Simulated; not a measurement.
## Metal on semiconductor: SiC/Hf

Wanted: barrier heights, local density of states and T(E) for SiC/Hf. The semiconductor is SiC zinc blende(111), undoped, with its far face capped by hydrogen, and the metal is Hf hcp(0001), in direct contact. After relaxation the nearest pair at the metal is Hf–Si at 2.87 Å, along the normal. The common net has a side of 3.097 Å, which strains the semiconductor by +0.0 % and the metal by -3.2 %, against typed lattice constants near PBE's. The first steps treat the bulk crystals alone.

Main program and level: unnamed code; PBE DFT, plane waves, PAW files, in the first sound run; inputs show where later runs differ.

### Step 1. Starting point

It takes space group F-43m (No. 216, cubic). Conventional cell: a = 4.380 Å, b = 4.380 Å, c = 4.380 Å, α = 90.00°, β = 90.00°, γ = 90.00°. Nearest to Si lie 4 C at 1.90 Å. Nearest to C lie 4 Si at 1.90 Å. Farther neighbours are not listed.

### Step 2. The strained electrode, 6 atoms, electrode SiC zinc blende(111)

The electrode is held to the junction's net and relaxed along the normal; its spacing is used for the ideal lead layers.

The input, input.yaml:

```yaml
crystal:
  lattice:
    - [3.097, 0.0, 0.0]
    - [-1.5485, 2.6820806755, 0.0]
    - [0.0, 0.0, 7.5866014998]
  atoms:
    - { symbol: Si, position: [0.0, 0.0, 0.0] }
    - { symbol: C, position: [0.0, 0.0, 0.25] }
    - { symbol: Si, position: [0.3333333333, 0.6666666667, 0.3333333333] }
    - { symbol: C, position: [0.3333333333, 0.6666666667, 0.5833333333] }
    - { symbol: Si, position: [0.6666666667, 0.3333333333, 0.6666666667] }
    - { symbol: C, position: [0.6666666667, 0.3333333333, 0.9166666667] }
kpoints:
  mp_grid: { grid: [12, 12, 4] }
scf:
  occupations: { method: fermi_dirac, width: 0.1 }
  max_iter: 150
hamiltonian:
  xc: pbe
relax:
  f_tol: 0.01
  max_steps: 40
  cell: { fix: [a, b, angles] }
```

On the command line:

```console
$ dft run input.yaml --threads 4 --pin off --max-ram 12288MiB --backend cpu --events-out ev --progress --plain --runs-dir out
```

Numbers of over 12 decimals in the logs are rounded to 6 here.

What it wrote:

```text
Engine: dft, aarch64-unknown-linux-gnu
Pseudopotentials: kind: paw
Pseudopotential: Si, paw, valence charge 4, recommended cutoff 420 eV (normal), Si.paw
Pseudopotential: C, paw, valence charge 4, recommended cutoff 420 eV (normal), C.paw
Functional definition: PBE
  parameter kappa = 0.804
  parameter beta = 0.066725
  exchange = pbe_x(kappa = kappa, mu = beta*pi^2/3)
  correlation = pbe_c(beta = beta)
Crystal: 6 atoms, lattice volume = 63.017 Å³
Basis set: ecut = 420 eV, 1225 PW (Γ), exchange–correlation on 48×48×108 points (8 copies of the dense FFT grid, shifted against one another)
Bands: 18, of which v1, the nominal top of the filled ones, is band 12 counted from 1 (11 counted from 0)
Symmetry: 18 space group operations
Space group: R3m (ITA 160), of the structure as read, at distance tolerance 4.0e-5 Å
k-points: 69 of 576 (time reversal used)
Non-local potential: Si, projectors of the file, l = 0: 2, l = 1: 2, l = 2: 2
Non-local potential: C, projectors of the file, l = 0: 2, l = 1: 2, l = 2: 1
PAW form: soft (Blöchl's): semilocal exchange-correlation on the pseudo side does not see the compensation charge
PAW one-centre angular grid: Si, 110 points (default); XC on 64 Gauss nodes
PAW one-centre angular grid: C, 110 points (default); XC on 64 Gauss nodes
Initial density: superposition of atomic densities (neutral atoms: chi_scale 0, normalization atom), corrected by the library's trained network
Initial wavefunctions: pseudopotential atomic-orbital guess
Functional: x = pbe(κ = 0.804, μ = 0.219515), c = pbe(β = 0.066725)
SCF iter   1: F=—  HF=-2661.480583 eV  |F-HF|=—  |Δ(HF+E_count)|=         —  Δρ=2.38e-3  dr2=3.80e-3  ethr=1.77e-3  ⟨swp⟩=5.7  Hψ=7146  notcnv=0
preconditioner: auto → none  [insulator: Δε(μ)=1.348 eV  Ē_g=11.854 eV  σ=0.100 eV  W_gap=1.00  n_scr=4 (ndim 8)  ℏωp=22.9 eV  f_vac=0.000  D(μ)=0.00/eV (n_scr^D=0)  ε∞_Penn≈4.7]
SCF iter   2: F=—  HF=-2661.480514 eV  |F-HF|=—  |Δ(HF+E_count)|=   6.86e-5  Δρ=5.54e-4  dr2=5.85e-5  ethr=1.58e-5  ⟨swp⟩=2.3  Hψ=2590  notcnv=0
SCF iter   3: F=—  HF=-2661.480679 eV  |F-HF|=—  |Δ(HF+E_count)|=   1.65e-4  Δρ=2.58e-4  dr2=1.20e-5  ethr=2.44e-7  ⟨swp⟩=2.8  Hψ=1980  notcnv=0
iter 4 did not close the SCF: its close was put off for the readings that it lacked (scf_convergence_deferred on its scf_iter line)
SCF iter   4: F=-2661.480725 eV  HF=-2661.480725 eV  |F-HF|=1.88e-7  |Δ(HF+E_count)|=   4.61e-5  Δρ=1.36e-5  dr2=5.17e-8  ethr=5.01e-8  ⟨swp⟩=2.0  Hψ=1946  notcnv=0
iter 5 did not close the SCF: its close was put off for the readings that it lacked (scf_convergence_deferred on its scf_iter line)
SCF iter   5: F=-2661.480725 eV  HF=-2661.480725 eV  |F-HF|=7.41e-10  |Δ(HF+E_count)|=   2.12e-7  Δρ=1.49e-6  dr2=9.24e-10  ethr=2.16e-10  ⟨swp⟩=2.0  Hψ=1968  notcnv=0
SCF iter   6: F=-2661.480725 eV  HF=-2661.480725 eV  |F-HF|=3.09e-11  |Δ(HF+E_count)|=  8.72e-10  Δρ=2.40e-7  dr2=2.16e-11  ethr=3.85e-12  ⟨swp⟩=1.4  Hψ=3467  notcnv=0
SCF 1 converged in 6 iterations: F = -2661.480725 eV  dr2 = 2.16e-11
  greatest PAW one-centre occupation: 0.643 electrons in one spin orbital (limit 2), on the C atom at site 5 (counted from 0), in its partial waves of l = 0
relax step   1: F+E_penalty+E_count = -2661.48072521 eV  Δ(F+E_penalty+E_count) = +0.000e0 eV  max|allowed force component| = 6.019e-4 eV/Å  Δτ_max = 0.0000 Å  P = -0.028 GPa  Ω = 63.017 Å³  fix = [a, b, alpha, beta, gamma]  reactions: a -0.015, b -0.015 GPa  (6 SCF iters, dr2 threshold 1.00e-7 eV, accepted)
Crystal: 6 atoms, lattice volume = 63.013 Å³
Initial density: handed on by an earlier stage of this run
Initial wavefunctions: those handed on with the density
iter 1 solved again at ethr=1.37e-9 eV; its pass at ethr=3.10e-3 eV (dr2=3.29e-7 eV) is discarded
SCF iter   1: F=—  HF=-2661.480711 eV  |F-HF|=—  |Δ(HF+E_count)|=         —  Δρ=2.20e-5  dr2=3.34e-7  ethr=1.37e-9  ⟨swp⟩=2.7  Hψ=6870  notcnv=0
preconditioner: auto → none  [insulator: Δε(μ)=1.373 eV  Ē_g=11.864 eV  σ=0.100 eV  W_gap=1.00  n_scr=4 (ndim 8)  ℏωp=22.9 eV  f_vac=0.000  D(μ)=0.00/eV (n_scr^D=0)  ε∞_Penn≈4.7]
SCF iter   2: F=—  HF=-2661.480735 eV  |F-HF|=—  |Δ(HF+E_count)|=   2.39e-5  Δρ=5.92e-6  dr2=1.72e-8  ethr=1.37e-9  ⟨swp⟩=2.0  Hψ=2070  notcnv=0
iter 3 did not close the SCF: its close was put off for the readings that it lacked (scf_convergence_deferred on its scf_iter line)
SCF iter   3: F=-2661.480735 eV  HF=-2661.480735 eV  |F-HF|=8.64e-11  |Δ(HF+E_count)|=   4.45e-9  Δρ=1.91e-6  dr2=1.30e-9  ethr=7.19e-11  ⟨swp⟩=2.1  Hψ=2054  notcnv=0
iter 4 did not close the SCF: its close was put off for the readings that it lacked (scf_convergence_deferred on its scf_iter line)
SCF iter   4: F=-2661.480735 eV  HF=-2661.480735 eV  |F-HF|=1.64e-11  |Δ(HF+E_count)|=  2.50e-11  Δρ=3.09e-7  dr2=2.37e-11  ethr=5.40e-12  ⟨swp⟩=2.0  Hψ=2072  notcnv=0
iter 5 did not close the SCF: its close was put off for the readings that it lacked (scf_convergence_deferred on its scf_iter line)
SCF iter   5: F=-2661.480735 eV  HF=-2661.480735 eV  |F-HF|=9.09e-13  |Δ(HF+E_count)|=  1.86e-11  Δρ=2.91e-8  dr2=3.26e-13  ethr=1.00e-12  ⟨swp⟩=1.0  Hψ=1242  notcnv=0
iter 6 did not close the SCF: its close was put off for the readings that it lacked (scf_convergence_deferred on its scf_iter line)
SCF iter   6: F=-2661.480735 eV  HF=-2661.480735 eV  |F-HF|=4.55e-13  |Δ(HF+E_count)|=  4.55e-13  Δρ=5.73e-9  dr2=1.10e-14  ethr=1.00e-12  ⟨swp⟩=1.0  Hψ=1242  notcnv=0
SCF iter   7: F=-2661.480735 eV  HF=-2661.480735 eV  |F-HF|=0.00e0  |Δ(HF+E_count)|=  1.36e-12  Δρ=1.24e-9  dr2=7.56e-16  ethr=1.00e-12  ⟨swp⟩=1.0  Hψ=2760  notcnv=0
SCF 2 converged in 7 iterations: F = -2661.480735 eV  dr2 = 7.56e-16
relax step   2: F+E_penalty+E_count = -2661.48073472 eV  Δ(F+E_penalty+E_count) = -9.504e-6 eV  max|allowed force component| = 1.022e-3 eV/Å  Δτ_max = 0.0000 Å  P = -0.011 GPa  Ω = 63.013 Å³  energy of the carried Pulay correction = +8.637e-6 eV  fix = [a, b, alpha, beta, gamma]  reactions: a -0.010, b -0.010 GPa  (7 SCF iters, dr2 threshold 7.10e-9 eV, accepted)
Initial wavefunctions: pseudopotential atomic-orbital guess (no wavefunctions were taken with the density)
iter 1 solved again at ethr=7.88e-8 eV; its pass at ethr=3.10e-3 eV (dr2=1.89e-5 eV) is discarded
SCF iter   1: F=—  HF=-2661.480711 eV  |F-HF|=—  |Δ(HF+E_count)|=         —  Δρ=4.10e-6  dr2=4.73e-9  ethr=7.88e-8  ⟨swp⟩=3.0  Hψ=10492  notcnv=0
eigensolver tolerance schedule: the retry pair's looser diagonalisation over-reported the residual by 3996.91 of it (diagonalisation noise at 0.11 of the residual, at the tolerance the schedule requests for it); recorded, not acted on — ethr = c·dr2/N_el stays at c = 1.0e-1
SCF iter   2: F=—  HF=-2661.480735 eV  |F-HF|=—  |Δ(HF+E_count)|=   2.40e-5  Δρ=2.24e-6  dr2=1.79e-9  ethr=1.97e-11  ⟨swp⟩=3.0  Hψ=2815  notcnv=0
SCF iter   3: F=—  HF=-2661.480735 eV  |F-HF|=—  |Δ(HF+E_count)|=  2.13e-10  Δρ=1.44e-6  dr2=6.54e-10  ethr=7.44e-12  ⟨swp⟩=1.0  Hψ=1242  notcnv=0
SCF iter   4: F=—  HF=-2661.480735 eV  |F-HF|=—  |Δ(HF+E_count)|=  4.27e-11  Δρ=9.20e-7  dr2=2.44e-10  ethr=2.73e-12  ⟨swp⟩=1.0  Hψ=1242  notcnv=0
SCF iter   5: F=—  HF=-2661.480735 eV  |F-HF|=—  |Δ(HF+E_count)|=  1.82e-12  Δρ=7.00e-7  dr2=1.37e-10  ethr=1.02e-12  ⟨swp⟩=1.0  Hψ=1242  notcnv=0
SCF iter   6: F=—  HF=-2661.480735 eV  |F-HF|=—  |Δ(HF+E_count)|=  9.09e-13  Δρ=5.39e-7  dr2=8.16e-11  ethr=1.00e-12  ⟨swp⟩=1.0  Hψ=1242  notcnv=0
iter 7 did not close the SCF: its close was put off for the readings that it lacked (scf_convergence_deferred on its scf_iter line)
SCF iter   7: F=-2661.480735 eV  HF=-2661.480735 eV  |F-HF|=1.82e-12  |Δ(HF+E_count)|=  9.09e-13  Δρ=2.86e-7  dr2=2.31e-11  ethr=1.00e-12  ⟨swp⟩=1.0  Hψ=1242  notcnv=0
iter 8 did not close the SCF: its close was put off for the readings that it lacked (scf_convergence_deferred on its scf_iter line)
SCF iter   8: F=-2661.480735 eV  HF=-2661.480735 eV  |F-HF|=4.55e-13  |Δ(HF+E_count)|=  9.09e-13  Δρ=1.04e-7  dr2=3.04e-12  ethr=1.00e-12  ⟨swp⟩=1.0  Hψ=1242  notcnv=0
iter 9 did not close the SCF: its close was put off for the readings that it lacked (scf_convergence_deferred on its scf_iter line)
SCF iter   9: F=-2661.480735 eV  HF=-2661.480735 eV  |F-HF|=4.55e-13  |Δ(HF+E_count)|=  9.09e-13  Δρ=3.64e-8  dr2=3.63e-13  ethr=1.00e-12  ⟨swp⟩=1.0  Hψ=1242  notcnv=0
iter 10 did not close the SCF: its close was put off for the readings that it lacked (scf_convergence_deferred on its scf_iter line)
SCF iter  10: F=-2661.480735 eV  HF=-2661.480735 eV  |F-HF|=1.36e-12  |Δ(HF+E_count)|=  4.55e-13  Δρ=3.81e-10  dr2=8.67e-17  ethr=1.00e-12  ⟨swp⟩=1.0  Hψ=1242  notcnv=0
SCF iter  11: F=-2661.480735 eV  HF=-2661.480735 eV  |F-HF|=9.09e-13  |Δ(HF+E_count)|=  9.09e-13  Δρ=4.02e-10  dr2=8.26e-17  ethr=1.00e-12  ⟨swp⟩=1.0  Hψ=2766  notcnv=0
SCF 3 converged in 11 iterations: F = -2661.480735 eV  dr2 = 8.26e-17
relax step   3: F+E_penalty+E_count = -2661.48073472 eV  Δ(F+E_penalty+E_count) = +2.274e-12 eV  max|allowed force component| = 1.022e-3 eV/Å  Δτ_max = 0.0000 Å  P = -0.012 GPa  Ω = 63.013 Å³  fix = [a, b, alpha, beta, gamma]  reactions: a -0.011, b -0.011 GPa  stress off target by 1.37e-2 GPa on what of the cell is left free  SCF on the basis re-selected at this cell (its energy is not comparable with the rows above)  (11 SCF iters)
basis re-selected at this cell: Δ(F+E_penalty+E_count) = +2.274e-12 eV, ΔP = -0.000 GPa vs the last step (what re-selecting the basis moved, of the pressure what is left beyond the Pulay correction that the steps carried, after the strain that the cell walked since its last selection, with what the two solves' SCF thresholds leave and, on support functions, any second-order correction that the steps lacked; it is no  [...]
SCF converged after 11 iterations
Free energy (F): -2661.480735 eV
Harris-Foulkes:  -2661.480735 eV  (|F-HF|=9.09e-13)
Internal energy: -2661.480680 eV  (E = F + TS)
E sigma→0 (E₀):  -2661.480708 eV
Entropy (-TS):   -0.000054 eV (-0.009 meV/atom)
Fermi energy:    10.071551 eV
--- Per-component energies (eV) ---
  E_band       = 82.509951
  E_kinetic    = 404.742827
  E_local      = -315.956988  (includes V_loc(G=0)·N_el)
  E_nonlocal   = 154.990211
  E_hartree    = 96.611039
  E_xc         = -315.708293
  E_vxc        = -327.066085  (∫ρ·V_xc dr)
  E_paw        = -1836.062422  (= ΣΔE_a)
  E_vpaw       = -27.422126  (= ΣTr[D̂ρ^β])
  E_aug_tail   = 0.000034  (compensation charges beyond the density's cutoff)
  E_ewald      = -850.097088
  E_smearing   = -0.000054  (= −TS)
  E_closure    = 0.000000  (closes the sum)
  Σ components = -2661.480735   (vs F -2661.480735, Δ=0.00e0)
--- Forces (eV/Å), atoms counted from 1 ---
  atom   1  Si    -0.00000000     0.00000000     0.00102225
  atom   2  C      0.00000000    -0.00000000    -0.00102214
  atom   3  Si    -0.00000000     0.00000000     0.00102225
  atom   4  C      0.00000000    -0.00000000    -0.00102214
  atom   5  Si    -0.00000000     0.00000000     0.00102225
  atom   6  C      0.00000000    -0.00000000    -0.00102214
  max |Σ_I F_I| component: 3.54e-7 eV/Å
--- Stress (GPa, compression-positive) ---
       -0.010601       0.000000      -0.000000
        0.000000      -0.010601      -0.000000
       -0.000000      -0.000000      -0.013740
  P = ⅓ Tr σ = -0.0116 GPa (-0.116 kbar)
--- Relaxed structure (2 steps of the walk, 2 accepted, 1 SCFs on fresh bases) ---
  F+E_penalty+E_count = -2661.48073472 eV   max|allowed force component| = 1.022e-3 eV/Å   (the final SCF, on the basis selected at the relaxed cell)
  cell:  # Å, volume = 63.0125 Å³
    - [3.097000, 0, 0]
    - [-1.548500, 2.682081, 0]
    - [0, 0, 7.586017]
  atoms:
    - { symbol: Si, position: [0, 0, -3.873759538431512e-6] }
    - { symbol: C, position: [0, 0, 0.250004] }
    - { symbol: Si, position: [0.333333, 0.666667, 0.333329] }
    - { symbol: C, position: [0.333333, 0.666667, 0.583337] }
    - { symbol: Si, position: [0.666667, 0.333333, 0.666663] }
    - { symbol: C, position: [0.666667, 0.333333, 0.916671] }
```

Run time: 7.8 s. Hardware: 4 threads of Arm Neoverse V2, shared host; peak memory 0.43 GiB; 21 s of CPU time.

Little changed from the start: no atom moved by 0.005 Å and no cell edge by 0.1 %.

This step gave:

```
free energy  : -2661.4807 eV
Fermi energy : 10.07 eV
pressure     : -0.01165 GPa
```

### Step 3. The strained electrode, 2 atoms, electrode Hf hcp(0001)

System of this step: Hf. Symmetry: P6_3/mmc, No. 194, hexagonal system. Conventional cell: a = 3.097 Å, b = 3.097 Å, c = 5.164 Å, α = 90.00°, β = 90.00°, γ = 120.00°. Nearest to Hf lie 12 Hf at 3.10 to 3.14 Å.

The electrode is held to the junction's net and relaxed along the normal; its spacing is used for the ideal lead layers.

input.yaml, the sections that differ from step 2:

```yaml
crystal:
  lattice:
    - [3.097, 0.0, 0.0]
    - [-1.5485, 2.6820806755, 0.0]
    - [0.0, 0.0, 5.1637828125]
  atoms:
    - { symbol: Hf, position: [0.0, 0.0, 0.0] }
    - { symbol: Hf, position: [0.3333333333, 0.6666666667, 0.5] }
kpoints:
  mp_grid: { grid: [12, 12, 6] }
# scf, hamiltonian, relax: as in step 2
```

What it wrote:

```text
[...]
Crystal: 2 atoms, lattice volume = 42.892 Å³
Basis set: ecut = 420 eV, 833 PW (Γ), exchange–correlation on 48×48×72 points (8 copies of the dense FFT grid, shifted against one another)
Bands: 32, of which v1, the nominal top of the filled ones, is band 26 counted from 1 (25 counted from 0)
Symmetry: 24 space group operations
[...]
k-points: 76 of 864
[...]
SCF iter   1: F=—  HF=-31442.681874 eV  |F-HF|=—  |Δ(HF+E_count)|=         —  Δρ=3.05e-3  dr2=1.90e-3  ethr=1.77e-3  ⟨swp⟩=4.4  Hψ=8009  notcnv=0
[...]
SCF iter   6: F=-31442.682110 eV  HF=-31442.682110 eV  |F-HF|=7.49e-10  |Δ(HF+E_count)|=   3.29e-7  Δρ=1.27e-5  dr2=3.70e-8  ethr=1.92e-10  ⟨swp⟩=5.0  Hψ=9736  notcnv=0
SCF 1 converged in 6 iterations: F = -31442.682110 eV  dr2 = 3.70e-8
[...]
relax step   1: F+E_penalty+E_count = -31442.68210953 eV  Δ(F+E_penalty+E_count) = +0.000e0 eV  max|allowed force component| = 1.203e-16 eV/Å  Δτ_max = 0.0000 Å  P = +5.771 GPa  Ω = 42.892 Å³  fix = [a, b, alpha, beta, gamma]  reactions: a +7.989, b +7.989 GPa  (6 SCF iters, dr2 threshold 1.00e-7 eV, accepted)
Crystal: 2 atoms, lattice volume = 43.425 Å³
Basis set: ecut = 420 eV, 869 PW (Γ), exchange–correlation on 48×48×72 points (8 copies of the dense FFT grid, shifted against one another)
[...]
SCF iter   5: F=-31442.682272 eV  HF=-31442.682272 eV  |F-HF|=1.37e-9  |Δ(HF+E_count)|=   3.50e-7  Δρ=9.31e-6  dr2=2.52e-8  ethr=3.85e-10  ⟨swp⟩=4.5  Hψ=9115  notcnv=0
SCF 2 converged in 5 iterations: F = -31442.682272 eV  dr2 = 2.52e-8
relax step   2: F+E_penalty+E_count = -31442.68227229 eV  Δ(F+E_penalty+E_count) = -1.628e-4 eV  max|allowed force component| = 5.227e-16 eV/Å  Δτ_max = 0.0000 Å  P = +4.279 GPa  Ω = 43.425 Å³  energy of the carried Pulay correction = -1.584e-4 eV  fix = [a, b, alpha, beta, gamma]  reactions: a +6.971, b +6.971 GPa  (5 SCF iters, dr2 threshold 2.00e-7 eV, accepted)
Crystal: 2 atoms, lattice volume = 43.184 Å³
[...]
SCF iter   4: F=-31442.683201 eV  HF=-31442.683202 eV  |F-HF|=1.09e-7  |Δ(HF+E_count)|=   1.73e-6  Δρ=2.91e-5  dr2=1.96e-7  ethr=3.85e-10  ⟨swp⟩=3.3  Hψ=11333  notcnv=0
SCF 3 converged in 4 iterations: F = -31442.683201 eV  dr2 = 1.96e-7
relax step   3: F+E_penalty+E_count = -31442.68320148 eV  Δ(F+E_penalty+E_count) = -9.292e-4 eV  max|allowed force component| = 7.401e-17 eV/Å  Δτ_max = 0.0000 Å  P = +4.942 GPa  Ω = 43.184 Å³  energy of the carried Pulay correction = -8.690e-5 eV  fix = [a, b, alpha, beta, gamma]  reactions: a +7.427, b +7.427 GPa  (4 SCF iters, dr2 threshold 2.00e-7 eV, accepted)
[...]
SCF iter   7: F=-31442.683288 eV  HF=-31442.683288 eV  |F-HF|=7.28e-12  |Δ(HF+E_count)|=    0.00e0  Δρ=1.52e-8  dr2=8.13e-14  ethr=1.00e-12  ⟨swp⟩=5.5  Hψ=11140  notcnv=0
SCF 4 converged in 7 iterations: F = -31442.683288 eV  dr2 = 8.13e-14
relax step   4: F+E_penalty+E_count = -31442.68328787 eV  Δ(F+E_penalty+E_count) = -8.639e-5 eV  max|allowed force component| = 3.238e-17 eV/Å  Δτ_max = 0.0000 Å  P = +4.942 GPa  Ω = 43.184 Å³  fix = [a, b, alpha, beta, gamma]  reactions: a +7.427, b +7.427 GPa  stress off target by 2.68e-2 GPa on what of the cell is left free  SCF on the basis re-selected at this cell (its energy is not comparable with the rows above)  (7 SCF iters)
basis re-selected at this cell: Δ(F+E_penalty+E_count) = -8.639e-5 eV, ΔP = +0.000 GPa vs the last step (what re-selecting the basis moved, of the pressure what is left beyond the Pulay correction that the steps carried, after the strain that the cell walked since its last selection, with what the two solves' SCF thresholds leave and, on support functions, any second-order correction that the steps lacked; it is no m [...]
SCF converged after 7 iterations
Free energy (F): -31442.683288 eV
[...]
Internal energy: -31442.623834 eV  (E = F + TS)
E sigma→0 (E₀):  -31442.653561 eV
Entropy (-TS):   -0.059454 eV (-29.727 meV/atom)
Fermi energy:    20.649192 eV
[...]
--- Stress (GPa, compression-positive) ---
        7.426951       0.000000       0.000000
        0.000000       7.426951       0.000000
        0.000000       0.000000      -0.026826
  P = ⅓ Tr σ = 4.9424 GPa (49.424 kbar)
--- Relaxed structure (3 steps of the walk, 3 accepted, 1 SCFs on fresh bases) ---
[...]
cell:  # Å, volume = 43.1840 Å³
    - [3.097000, 0, 0]
    - [-1.548500, 2.682081, 0]
    - [0, 0, 5.198882]
  atoms:
    - { symbol: Hf, position: [9.251858539620026e-18, -5.0885221963063406e-17, 0] }
    - { symbol: Hf, position: [0.333333, 0.666667, 0.5] }
```

Wall time 4.3 s (4 threads); peak memory 0.41 GiB; 16 s of CPU time.

Relaxation path:

```
step  energy less that of the first step (eV)  largest force component (eV/Å)  pressure (GPa)  volume (Å³)
   1                                   0.0000                          0.0000            5.77        42.89
   2                                  -0.0002                          0.0000            4.28        43.43
   3                                  -0.0011                          0.0000            4.94        43.18
  4*                                  -0.0012                          0.0000            4.94        43.18
```

Relaxation steps marked * repeat the geometry before them on a plane-wave basis chosen anew for their cell, so energy and pressure can jump there.

Forces are held to the 24 operations that the run works with; a distortion that breaks them can't arise in this run.

```
conventional cell, symmetrised  before  after  change
                         a (Å)   3.097  3.097  -0.0 %
                         b (Å)   3.097  3.097  -0.0 %
                         c (Å)   5.164  5.199  +0.7 %
              volume (Å³/atom)   21.45  21.59  +0.7 %
```

Final coordinates:

```xyz
2
Lattice="3.0970 0.0000 0.0000 -1.5485 2.6821 0.0000 0.0000 0.0000 5.1989" Properties=species:S:1:pos:R:3 pbc="T T T"
Hf    0.0000    0.0000    0.0000
Hf    0.0000    1.7881    2.5994
```

This step gave:

| Property | Result |
| --- | --- |
| free energy | -31442.6833 eV |
| Fermi energy | 20.65 eV |
| pressure | 4.942 GPa |

(Part 1 of 5 ends here.)

[Logs are printed without paths, hosts, clocks, repeated set-up lines and the standing remarks that a program may print on its own settings, such as how far it seeks lower states.]

[Hosts, paths, dates, database ids (printed as entryN), source tags and the programs' standing remarks are cut or masked in the printed files.]
